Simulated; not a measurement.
# Stack of 2H-NbSTe under TaSi2As4, upper layer turned by 180° in a perpendicular field, part 3 of 4

What dipole does a perpendicular field induce in the stack of 2H-NbSTe under TaSi2As4, upper layer turned by 180°? A positive field points along +c.

Plane-wave DFT, PBE-D3(BJ), built-in PAW (the session's first sound run).

So far. Step 7 (Single point, field 0.25 V/Å): The dipole is 0.300 e·Å, 0.294 e·Å from its value without field.

## (8) Atoms held, field -0.25 V/Å

Input file input.yaml:

```yaml
crystal:
  lattice:
    - [3.5853510617, 0.0, 0.0]
    - [-1.7926755308, 3.1050051009, 0.0]
    - [0.0, 0.0, 34.716079796]
  atoms:
    - { symbol: Te, position: [0.3333333333, 0.6666666667, 0.2592458611] }
    - { symbol: Nb, position: [0.0, 0.0, 0.3149993136], spin: 0.26 }
    - { symbol: S, position: [0.3333333333, 0.6666666667, 0.3543957955], spin: 0.03 }
    - { symbol: As, position: [0.3333333333, 0.6666666667, 0.4518464665] }
    - { symbol: Si, position: [0.0, 0.0, 0.4839703968] }
    - { symbol: As, position: [0.0, 0.0, 0.5515231409] }
    - { symbol: Ta, position: [0.3333333333, 0.6666666667, 0.5963219368], spin: 0.01 }
    - { symbol: As, position: [0.0, 0.0, 0.6412191259] }
    - { symbol: Si, position: [0.0, 0.0, 0.7085749452] }
    - { symbol: As, position: [0.3333333333, 0.6666666667, 0.7407541389] }
magnetization:
  spin_polarized: true
kpoints:
  mp_grid: { grid: [18, 18, 1] }
  band_path:
    path: [[0, 0, 0], [0.5, 0, 0], [0.33333333, 0.33333333, 0], [0, 0, 0]]
    npoints: 16
hamiltonian:
  xc: pbe
  dispersion: d3bj
scf:
  occupations: { method: fermi_dirac, width: 0.05 }
  convergence: { dr2_threshold: 1.0e-10 }
efield:
  axis: 3
  dipole_correction: true
  ramp_position: 0.97
  ramp_width: 0.06
  amplitude: -0.25
output:
  dos: { projected: true, e_range: [-6, 5] }
  bader: true
  write_potential: true
  write_density: true
  volumetric_format: npy
  elf: true
```

Started as:

```console
$ dft run input.yaml --threads 4 --pin off --max-ram 12288MiB --backend cpu --events-out ev --progress --plain --runs-dir out
```

Numbers of over 12 decimals in the logs are rounded to 6 here.

Output:

```text
[...]
Crystal: 10 atoms, lattice volume = 386.478 Å³
Basis set: ecut = 420 eV, 7407 PW (Γ)
Bands: 70, of which v1, the nominal top of the filled ones, is band 58 counted from 1 (57 counted from 0)
Symmetry: 6 space group operations
k-points: 37 of 324 (time reversal used)
[...]
Starting moments: Σ|m| = 0.3 μB on 3 of 10 sites
[...]
2      S     -0.9211     0.0008     0.1039
     3     As     -0.7377     0.0092     0.0029
     4     Si      1.0669     0.0123     0.0017
     5     As     -0.9513     0.0052     0.0013
     6     Ta      1.3118     0.0042     0.0033
     7     As     -0.9595     0.0056     0.0004
     8     Si      1.0906     0.0130     0.0002
     9     As     -0.8001     0.0095     0.0003
  estimated error of the sums over rays = 9.1e-4 e
[key lines of the parts left out:]
SCF converged after 18 iterations
Magnetization: 0.5510 μB (58.2755 up, 57.7245 down)
Free energy (F): -43069.526596 eV
Fermi energy:    3.441876 eV
Dipole field:    D = -0.134440 V/Å  (p = -0.287138 e·Å, saw-weighted, corrected)
```

Elapsed: 1.9 min, on 4 threads of Intel Xeon Platinum 8488C (Sapphire Rapids), shared host; peak memory 2.4 GiB; 7.4 min of CPU time.

The dipole is -0.287 e·Å, -0.293 e·Å from its value without field.

## (9) Response, atoms held

This step: plane-wave DFT, PBE-D3(BJ), built-in PAW; response to a field along the normal, atoms held.

The dipoles give the slope, and the difference of two potentials shows where the field is screened.

Numbers from this step:

| Property | Result |
| --- | --- |
| equivalent conductor thickness p/(ε₀AE) | 19.08 Å |
| distance between the outer atoms | 16.72 Å |

The dipole of the cell by applied field:

```csv
applied field (V/Å),dipole of the cell (e·Å)
-0.250,-0.287
-0.030,-0.0289
0.000,0.00633
0.030,0.0416
0.150,0.182
0.250,0.300
```

The total moment by applied field:

```csv
applied field (V/Å),total moment (μB)
-0.250,0.551
-0.030,0.533
0.000,0.531
0.030,0.528
0.150,0.518
0.250,0.510
```

Local field over the applied field, running mean. From the potentials at -0.03 and 0.03 V/Å; running mean over 2.5 Å. The local field over applied field by z:

```csv
z (Å),local field over applied field
4.5,0.997
5.0,0.991
5.5,0.976
6.0,0.938
6.5,0.858
7.0,0.722
7.5,0.556
8.0,0.383
8.5,0.223
9.0,0.107
9.5,0.0600
10.0,0.0358
10.5,0.0205
11.0,0.0208
11.5,0.0192
12.0,0.00263
12.5,-0.00243
13.0,5.6e-4
13.5,-0.00203
14.0,-0.00447
14.5,-0.00398
15.0,-0.00255
15.5,-0.00245
16.0,-0.00277
16.5,-0.00240
17.0,-0.00379
17.5,-0.00649
18.0,-0.00646
18.5,-0.00552
19.0,-0.00645
19.5,-0.00295
20.0,0.00901
20.5,0.0101
21.0,0.00997
21.5,0.0209
22.0,0.0333
22.5,0.0432
23.0,0.0675
23.5,0.0771
24.0,0.0641
24.5,0.0545
25.0,0.0528
25.5,0.0786
26.0,0.178
26.5,0.340
27.0,0.519
27.5,0.694
28.0,0.841
28.5,0.932
29.0,0.974
29.5,0.991
30.0,0.997
```

Electrons, planar mean, per unit field. The induced electron density by z:

```csv
z (Å),induced electron density (e/Å³ per V/Å)
4.5,1.3e-5
5.0,3.9e-5
5.5,1.1e-4
6.0,3.1e-4
6.5,7.7e-4
7.0,0.00175
7.5,0.00309
8.0,0.00291
8.5,9.6e-4
9.0,7.9e-4
9.5,4.4e-4
10.0,-6.9e-4
10.5,-5.8e-4
11.0,0.00171
11.5,-5.2e-4
12.0,-1.2e-4
12.5,1.8e-4
13.0,4.1e-5
13.5,-3.6e-5
14.0,-6.6e-6
14.5,3.3e-5
15.0,1.5e-5
15.5,-1.0e-4
16.0,-2.8e-6
16.5,9.2e-5
17.0,-2.1e-5
17.5,1.9e-5
18.0,7.5e-5
18.5,-5.7e-5
19.0,-1.2e-4
19.5,9.0e-5
20.0,6.8e-5
20.5,-6.6e-4
21.0,1.8e-4
21.5,5.5e-4
22.0,-4.0e-4
22.5,-5.9e-4
23.0,-3.6e-5
23.5,-5.5e-4
24.0,1.2e-4
24.5,0.00145
25.0,-1.3e-4
25.5,-6.2e-4
26.0,-8.7e-4
26.5,-0.00290
27.0,-0.00337
27.5,-0.00197
28.0,-8.7e-4
28.5,-3.4e-4
29.0,-1.2e-4
29.5,-4.2e-5
30.0,-1.4e-5
```

By hand: between -0.03 and 0.03 V/Å the dipole changes by 0.07044 e·Å, a slope of 1.174 e·Å²/V. A perfect conductor of thickness t has p = ε₀AEt, so t = 180.95 × 1.174 / 11.133 = 19.08 Å (e/ε₀ = 180.95 V·Å, A in Å²).

The induced dipole is that of a conductor 19.08 Å thick.

## (10) Field on, atoms free, field 0.1 V/Å

This step: plane-wave DFT, PBE-D3(BJ), built-in PAW.

Now the atoms may follow the field. A weak field makes forces of meV/Å to tens of meV/Å, so the force tolerance is set well below the usual one.

input.yaml, as its differences from that of step 8:

```diff
@@ -19,6 +19,3 @@
 kpoints:
-  mp_grid: { grid: [18, 18, 1] }
-  band_path:
-    path: [[0, 0, 0], [0.5, 0, 0], [0.33333333, 0.33333333, 0], [0, 0, 0]]
-    npoints: 16
+  mp_grid: { grid: [12, 12, 1] }
 hamiltonian:
@@ -34,6 +31,7 @@
   ramp_width: 0.06
-  amplitude: -0.25
+  amplitude: 0.1
+relax:
+  f_tol: 0.001
+  max_steps: 60
 output:
-  dos: { projected: true, e_range: [-6, 5] }
-  bader: true
   write_potential: true
@@ -41,2 +39 @@
   volumetric_format: npy
-  elf: true
```

Output:

```text
[...]
Crystal: 10 atoms, lattice volume = 386.478 Å³
Basis set: ecut = 420 eV, 7407 PW (Γ), exchange–correlation on 48×48×480 points (8 copies of the dense FFT grid, shifted against one another)
Bands: 70, of which v1, the nominal top of the filled ones, is band 58 counted from 1 (57 counted from 0)
Symmetry: 6 space group operations
k-points: 19 of 144 (time reversal used)
[...]
Starting moments: Σ|m| = 0.3 μB on 3 of 10 sites
[...]
SCF iter   1: F=—  HF=-43069.779258 eV  |F-HF|=—  |Δ(HF+E_count)|=         —  Δρ=1.65e-2 (↑1.65e-2 ↓1.62e-2)  dr2=2.38e1  dr2_m=1.46e-3  M=0.251 μB ∫|m|=0.278 μB  β_m=1.00  ethr=3.10e-3  p=0.119 e·Å  D=5.56e-2 V/Å  ΔV_dip=-1.93 eV  dr2_dipole=7.90e0  V_vac-E_F(+/−)=6.73/5.47 eV  ⟨swp⟩=8.3  Hψ=11004  notcnv=0  defer=3
[...]
SCF iter  24: F=-43069.498311 eV  HF=-43069.498311 eV  |F-HF|=1.46e-11  |Δ(HF+E_count)|=   1.19e-9  Δρ=2.12e-8 (↑2.12e-8 ↓2.10e-8)  dr2=3.99e-11  dr2_m=2.00e-13  M=0.542 μB ∫|m|=0.560 μB  ethr=1.00e-12  p=0.124 e·Å  D=5.80e-2 V/Å  ΔV_dip=-2.01 eV  dr2_dipole=1.44e-11  V_vac-E_F(+/−)=5.51/4.32 eV  ⟨swp⟩=6.0  Hψ=14684  notcnv=0
SCF 1 converged in 24 iterations: F = -43069.498311 eV  dr2 = 3.99e-11
[...]
relax step   1: F+E_penalty+E_count = -43069.49831072 eV  Δ(F+E_penalty+E_count) = +0.000e0 eV  max|allowed force component| = 1.221e-2 eV/Å  Δτ_max = 0.0000 Å  (24 SCF iters, accepted)
[...]
SCF iter  12: F=-43069.498305 eV  HF=-43069.498305 eV  |F-HF|=4.51e-10  |Δ(HF+E_count)|=  6.33e-10  Δρ=3.89e-8 (↑3.89e-8 ↓2.98e-8)  dr2=3.39e-11  dr2_m=1.02e-12  M=0.540 μB ∫|m|=0.559 μB  ethr=1.00e-12  p=0.124 e·Å  D=5.81e-2 V/Å  ΔV_dip=-2.02 eV  dr2_dipole=7.56e-12  V_vac-E_F(+/−)=5.50/4.33 eV  ⟨swp⟩=5.8  Hψ=12309  notcnv=0
SCF 2 converged in 12 iterations: F = -43069.498305 eV  dr2 = 3.39e-11
relax step   2: F+E_penalty+E_count = -43069.49830484 eV  Δ(F+E_penalty+E_count) = +5.873e-6 eV  max|allowed force component| = 1.676e-2 eV/Å  Δτ_max = 0.0025 Å  (12 SCF iters, rejected (line search))
SCF iter   1: F=—  HF=-43069.498240 eV  |F-HF|=—  |Δ(HF+E_count)|=         —  Δρ=3.75e-5 (↑3.29e-5 ↓3.75e-5)  dr2=2.74e-5  dr2_m=3.44e-7  M=0.541 μB ∫|m|=0.560 μB  β_m=1.00  ethr=3.07e-7  p=0.124 e·Å  D=5.81e-2 V/Å  ΔV_dip=-2.02 eV  dr2_dipole=8.41e-6  V_vac-E_F(+/−)=5.50/4.33 eV  ⟨swp⟩=2.0  Hψ=4380  notcnv=0  defer=150
[...]
SCF iter  12: F=-43069.498321 eV  HF=-43069.498321 eV  |F-HF|=1.53e-10  |Δ(HF+E_count)|=  4.29e-10  Δρ=4.66e-8 (↑4.66e-8 ↓2.35e-8)  dr2=5.58e-11  dr2_m=2.57e-12  M=0.541 μB ∫|m|=0.560 μB  ethr=1.00e-12  p=0.124 e·Å  D=5.80e-2 V/Å  ΔV_dip=-2.02 eV  dr2_dipole=1.69e-11  V_vac-E_F(+/−)=5.50/4.32 eV  ⟨swp⟩=5.1  Hψ=11740  notcnv=0
SCF 3 converged in 12 iterations: F = -43069.498321 eV  dr2 = 5.58e-11
relax step   3: F+E_penalty+E_count = -43069.49832100 eV  Δ(F+E_penalty+E_count) = -1.029e-5 eV  max|allowed force component| = 1.670e-3 eV/Å  Δτ_max = 0.0012 Å  (12 SCF iters, accepted)
SCF iter   1: F=—  HF=-43069.498237 eV  |F-HF|=—  |Δ(HF+E_count)|=         —  Δρ=2.59e-5 (↑2.33e-5 ↓2.59e-5)  dr2=7.01e-6  dr2_m=8.28e-8  M=0.541 μB ∫|m|=0.560 μB  β_m=1.00  ethr=1.27e-7  p=0.124 e·Å  D=5.80e-2 V/Å  ΔV_dip=-2.02 eV  dr2_dipole=2.09e-7  V_vac-E_F(+/−)=5.50/4.32 eV  ⟨swp⟩=2.1  Hψ=4353  notcnv=0  defer=150
[...]
SCF iter  12: F=-43069.498321 eV  HF=-43069.498321 eV  |F-HF|=1.46e-11  |Δ(HF+E_count)|=  1.09e-10  Δρ=2.27e-8 (↑1.39e-8 ↓2.27e-8)  dr2=5.18e-11  dr2_m=6.12e-13  M=0.541 μB ∫|m|=0.560 μB  ethr=1.00e-12  p=0.124 e·Å  D=5.81e-2 V/Å  ΔV_dip=-2.02 eV  dr2_dipole=1.96e-11  V_vac-E_F(+/−)=5.50/4.32 eV  ⟨swp⟩=5.1  Hψ=10531  notcnv=0
SCF 4 converged in 12 iterations: F = -43069.498321 eV  dr2 = 5.18e-11
relax step   4: F+E_penalty+E_count = -43069.49832113 eV  Δ(F+E_penalty+E_count) = -1.221e-7 eV  max|allowed force component| = 4.359e-4 eV/Å  Δτ_max = 0.0011 Å  (12 SCF iters, accepted)
[...]
the band table was solved once a step of the walk had ended and its energy, with any forces and stress, was formed, with the checks that follow a solve (13107 applications of the Hamiltonian). They found nothing against the state; the energy, forces and stress were not computed again (output.eigenvalues in the input reference)
[...]
SCF converged after 12 iterations
Stability not checked: this state was not tested for a lower state beside it, because the mixer in use, unlike msr1, does not test its closes by its own steps (another_mixer; see scf.mixing.algorithm and scf.lower_state_search)
Magnetization: 0.5413 μB (58.2706 up, 57.7294 down)
Absolute magnetization: 0.5601 μB (∫|ρ↑−ρ↓|, with the PAW one-centre terms)
[...]
Per-site moments (μB) at R_I (Å): [(0.00387119, 1.168781), (0.256639, 1.023409), (0.034417, 1.023409), (0.000969548, 0.969948), (0.00102766, 0.967447), (0.000374123, 0.967447), (0.00726401, 1.068142), (1.5418379169004287e-5, 0.964957), (0.00036342, 0.964957), (0.000225202, 0.970215)]
Free energy (F): -43069.498321 eV
[...]
Internal energy: -43069.452579 eV  (E = F + TS)
E sigma→0 (E₀):  -43069.475450 eV
Entropy (-TS):   -0.045742 eV (-4.574 meV/atom)
Fermi energy:    3.419589 eV
Dipole field:    D = 0.058056 V/Å  (p = 0.123996 e·Å, saw-weighted, corrected)
Work function:   not extracted (applied field tilts the vacuum); planar V_es + V_field profile in the machine report
[...]
--- Forces (eV/Å), atoms counted from 1 ---
  atom   1  Te     0.00000000    -0.00000000    -0.00022188
  atom   2  Nb     0.00000000    -0.00000000     0.00015948
  atom   3  S      0.00000000    -0.00000000     0.00041278
  atom   4  As    -0.00000000     0.00000000    -0.00043558
  atom   5  Si    -0.00000000     0.00000000     0.00000218
  atom   6  As    -0.00000000     0.00000000    -0.00015653
  atom   7  Ta    -0.00000000     0.00000000     0.00023244
  atom   8  As    -0.00000000     0.00000000    -0.00009440
  atom   9  Si     0.00000000     0.00000000     0.00007824
  atom  10  As    -0.00000000     0.00000000     0.00002610
  max |Σ_I F_I| component: 2.83e-6 eV/Å
--- Band table (eV; the first three rows and the last of 38) ---
  k-point 0 ↑: bands = [... 54 lower, 2.9041, 3.2740, 3.2740, 3.6277, 4.4918, 6.0132, 6.0132, 6.1280, ... 8 higher]
  k-point 1 ↑: bands = [... 54 lower, 2.7149, 3.0690, 3.1215, 3.6515, 4.3303, 5.8698, 6.1080, 6.1116, ... 8 higher]
  k-point 2 ↑: bands = [... 54 lower, 2.4772, 2.6256, 2.7642, 3.5338, 3.8848, 5.3979, 5.6365, 5.7496, ... 8 higher]
  k-point 18 ↓: bands = [... 54 lower, 1.5934, 2.0952, 2.6824, 3.7242, 4.1764, 4.8725, 4.9838, 5.2841, ... 8 higher]
--- Relaxed structure (4 steps of the walk, 3 accepted, 0 SCFs on fresh bases) ---
  F+E_penalty+E_count = -43069.49832113 eV   max|allowed force component| = 4.359e-4 eV/Å
  atoms:
    - { symbol: Te, position: [0.333333, 0.666667, 0.259219] }
    - { symbol: Nb, position: [0.0, -3.7007434155248665e-17, 0.314950] }
    - { symbol: S, position: [0.333333, 0.666667, 0.354345] }
    - { symbol: As, position: [0.333333, 0.666667, 0.451841] }
    - { symbol: Si, position: [0.0, -3.7007434155248937e-17, 0.483970] }
    - { symbol: As, position: [0, -3.700743415524897e-17, 0.551528] }
    - { symbol: Ta, position: [0.333333, 0.666667, 0.596340] }
    - { symbol: As, position: [0, -3.7007434155249066e-17, 0.641241] }
    - { symbol: Si, position: [0, -3.700743415524923e-17, 0.708624] }
    - { symbol: As, position: [0.333333, 0.666667, 0.740793] }
```

Wall time 97 s (4 threads); peak memory 1.5 GiB.

No atom moved by 0.005 Å in the relaxation.

This step gave:

- energy at zero smearing: -43069.4755 eV
- total moment: 0.5413 μB
- dipole along the normal: 0.1240 e·Å

The relaxation took 4 steps and lowered the energy by 1.0e-5 eV; the largest force on the free atoms ends at 4.4e-4 eV/Å.

The dipole is 0.124 e·Å, 0.118 e·Å from its value without field.

## (11) Field on, atoms free, field -0.1 V/Å

The opposite sign, again from the field-free geometry; the difference of the two cancels what relaxes without a field.

input.yaml, as its differences from that of step 10:

```diff
@@ -31,3 +31,3 @@
   ramp_width: 0.06
-  amplitude: 0.1
+  amplitude: -0.1
 relax:
```

Output:

```text
[...]
Crystal: 10 atoms, lattice volume = 386.478 Å³
Basis set: ecut = 420 eV, 7407 PW (Γ), exchange–correlation on 48×48×480 points (8 copies of the dense FFT grid, shifted against one another)
Bands: 70, of which v1, the nominal top of the filled ones, is band 58 counted from 1 (57 counted from 0)
Symmetry: 6 space group operations
[...]
- { symbol: Si, position: [0, -3.700743415524902e-17, 0.483984] }
    - { symbol: As, position: [0, -3.7007434155249066e-17, 0.551543] }
    - { symbol: Ta, position: [0.333333, 0.666667, 0.596334] }
    - { symbol: As, position: [0, -3.700743415524901e-17, 0.641229] }
    - { symbol: Si, position: [0.0, -3.700743415524885e-17, 0.708560] }
    - { symbol: As, position: [0.333333, 0.666667, 0.740752] }
[key lines of the parts left out:]
SCF converged after 10 iterations
Magnetization: 0.5578 μB (58.2789 up, 57.7211 down)
Free energy (F): -43069.497039 eV
Fermi energy:    3.434645 eV
Dipole field:    D = -0.052043 V/Å  (p = -0.111155 e·Å, saw-weighted, corrected)
```

Elapsed: 96 s, on 4 threads; peak memory 1.5 GiB; 6.2 min of CPU time.

No atom moved by 0.005 Å in the relaxation.

This step gave:

```
energy at zero smearing : -43069.4745 eV
total moment            : 0.5578 μB
dipole along the normal : -0.1112 e·Å
```

The relaxation took 4 steps and lowered the energy by 9.9e-6 eV; the largest force on the free atoms ends at 3.3e-4 eV/Å.

The dipole is -0.111 e·Å, -0.117 e·Å from its value without field.

## (12) Response, atoms relaxed

This step: plane-wave DFT, PBE-D3(BJ), built-in PAW; response to a field along the normal, atoms relaxed.

The same analysis on the two relaxed runs holds the ionic part too; their mesh is coarser, so small differences from the held value can come from that.

This step gave:

```
equivalent conductor thickness p/(ε₀AE) : 19.11 Å
```

Table of dipole of the cell by applied field:

```csv
applied field (V/Å),dipole of the cell (e·Å)
-0.1000,-0.111
0.1000,0.124
```

The total moment by applied field:

```csv
applied field (V/Å),total moment (μB)
-0.1000,0.558
0.1000,0.541
```

Local field over the applied field, running mean. From the potentials at -0.1 and 0.1 V/Å; running mean over 2.5 Å. The local field over applied field by z:

```csv
z (Å),local field over applied field
4.5,0.997
5.0,0.991
5.5,0.976
6.0,0.939
6.5,0.860
7.0,0.724
7.5,0.548
8.0,0.379
8.5,0.196
9.0,0.0414
9.5,0.0240
10.0,0.0764
10.5,0.0343
11.0,0.0544
11.5,0.114
12.0,0.0543
12.5,-0.0344
13.0,-0.0143
13.5,-0.0240
14.0,-0.0424
14.5,-0.0310
15.0,-0.0156
15.5,0.00367
16.0,0.0221
16.5,0.00515
17.0,-0.00545
17.5,0.00499
18.0,-0.0103
18.5,-0.0103
19.0,-2.4e-4
19.5,0.00419
20.0,0.00394
20.5,0.00637
21.0,-3.1e-4
21.5,0.00861
22.0,0.0365
22.5,0.0859
23.0,0.122
23.5,0.0612
24.0,-0.00385
24.5,0.0254
25.0,-0.00924
25.5,-0.00137
26.0,0.182
26.5,0.399
27.0,0.537
27.5,0.709
28.0,0.863
28.5,0.937
29.0,0.975
29.5,0.991
30.0,0.997
```

Electrons, planar mean, per unit field. Induced electron density against z:

```csv
z (Å),induced electron density (e/Å³ per V/Å)
4.5,1.3e-5
5.0,3.9e-5
5.5,1.1e-4
6.0,3.1e-4
6.5,7.7e-4
7.0,0.00173
7.5,0.00298
8.0,0.00253
8.5,-0.00122
9.0,0.00103
9.5,0.00349
10.0,0.00289
10.5,0.00797
11.0,0.00157
11.5,-0.00626
12.0,-0.00138
12.5,-8.5e-4
13.0,-0.00294
13.5,-0.00118
14.0,-1.3e-4
14.5,4.8e-4
15.0,0.00223
15.5,0.00799
16.0,-0.00782
16.5,-0.00108
17.0,-5.2e-4
17.5,-1.7e-4
18.0,2.5e-4
18.5,0.00206
19.0,0.00585
19.5,-0.00739
20.0,-0.00209
20.5,-0.00148
21.0,5.4e-4
21.5,2.2e-4
22.0,-0.00614
22.5,0.00509
23.0,2.1e-4
23.5,-0.00180
24.0,-9.7e-4
24.5,-3.6e-4
25.0,-0.00406
25.5,-0.0180
26.0,0.0205
26.5,7.2e-4
27.0,-0.00234
27.5,-0.00170
28.0,-8.0e-4
28.5,-3.2e-4
29.0,-1.2e-4
29.5,-4.1e-5
30.0,-1.3e-5
```

The induced dipole is that of a conductor 19.11 Å thick.

[end of part 3 of 4]

[Logs are printed without paths, hosts, clocks, repeated set-up lines and the standing remarks that a program may print on its own settings, such as how far it seeks lower states.]

[Hosts, paths, dates, database ids (printed as entryN), source tags and the programs' standing remarks are cut or masked in the printed files.]

[Maps of the electrostatic potential energy from the program leave out the sawtooth potential of an applied field or a dipole correction, so their vacuum need not be flat; planar profiles and work functions include it.]
